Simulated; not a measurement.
# Calculated records

**Quasiparticle gap of C3N4 (graphitic carbon nitride, triazine, flat)**

The cell holds 7 atoms: 3 C and 4 N. Cell: a = 4.782 Å, b = 4.782 Å, c = 23.200 Å, α = 90.0°, β = 90.0°, γ = 120.0°. Vacuum lies along c.

```xyz
7
Lattice="4.7817 0.0000 0.0000 -2.3908 4.1410 0.0000 0.0000 0.0000 23.2000" Properties=species:S:1:pos:R:3
C    -1.1242    3.4920   11.6000
C     2.3908    1.2981   11.6000
C     1.1242    3.4920   11.6000
N     1.2203    0.6758   11.6000
N     0.0000    2.7894   11.6000
N     3.5614    0.6758   11.6000
N     2.3908    2.7607   11.6000
```

```yaml
method: G0W0 on HSE06, plane waves, PAW; PAW set soft_1 (and 1 further level or step)
program: unnamed code
settings_of_one_run: cutoff 420 eV, 3×3×1 k-mesh, PAW set soft 1, empty bands 254, screening cutoff 39 eV, screening contour deformation, QP bands (v2, c2)
cost: 2 runs, 3.3 min in all on 4 threads of Arm Neoverse V1, shared host (the runs of this entry)
notes: In doubt: masses and optical values from hybrid runs of this build are listed as unsure (in some of the runs), which bears on the screening that GW takes from such a start. Values taken over the cell’s volume include its vacuum. The structure was relaxed with PBE. Limits: coarse mesh for a sheet. No second run with other bands and screening cutoff is shown, so the distance to the basis limit is not known. On another start, G0W0@PBE runs of this series (3×3×1 mesh, soft_1 PAW; not shown as steps) give 4.994 eV with 105 bands and 19.5 eV, 4.384 eV with 270 bands and 39 eV, 4.208 eV with 562 bands and 65 eV and 4.178 eV with 1020 bands and 97.5 eV. The program doubts an edge level of G0W0@PBE with 105 bands (3×3×1, soft_1 PAW). For the G0W0 step: the program marks 1 of the 12 corrected levels as in doubt (energies apart), neither edge state among them.
hse06_gap_over_mesh_and_listed_points: 3.239 eV, direct, at k = Γ
g0w0_hse06_gap_over_all_3_irreducible_mesh_points: 5.247 eV, direct, at k = Γ
gw_settings: 3×3×1 mesh, 254 empty bands, screening to 39 eV, PAW set soft_1 files
known_limits: finite bands, screening cutoff and k mesh; no spin-orbit coupling in G0W0; screening cutoff under 40 eV
```

Over all 3 irreducible mesh points the G0W0 gap is 5.247 eV, direct, at k = Γ. The HSE06 gap of this run on the mesh is 3.239 eV. The two states that bound the G0W0 gap lie that far apart at the start, so the correction of the gap is 5.247 − 3.239 = +2.008 eV. The valence state moves by −5.806 − (−5.685) = −0.121 eV and the conduction state by −0.559 − (−2.446) = +1.887 eV, on the run's own scale; how far single levels stand from their limit in bands is not shown.

[Paths, hosts, dates, memory and timing lines, banners, echoed tables and standing remarks are left out of the program output.]

[Logs are printed without paths, hosts, clocks, repeated set-up lines and the standing remarks that a program may print on its own settings, such as how far it seeks lower states.]

[Runs of the session that timed out or met a known fault of the program may be left out.]

[Cells called generated may have been cut or substituted from an entry of the Crystallography Open Database or the Materials Project.]

[Hosts, paths, dates, database ids (printed as entryN), source tags and the programs' standing remarks are cut or masked in the printed files.]
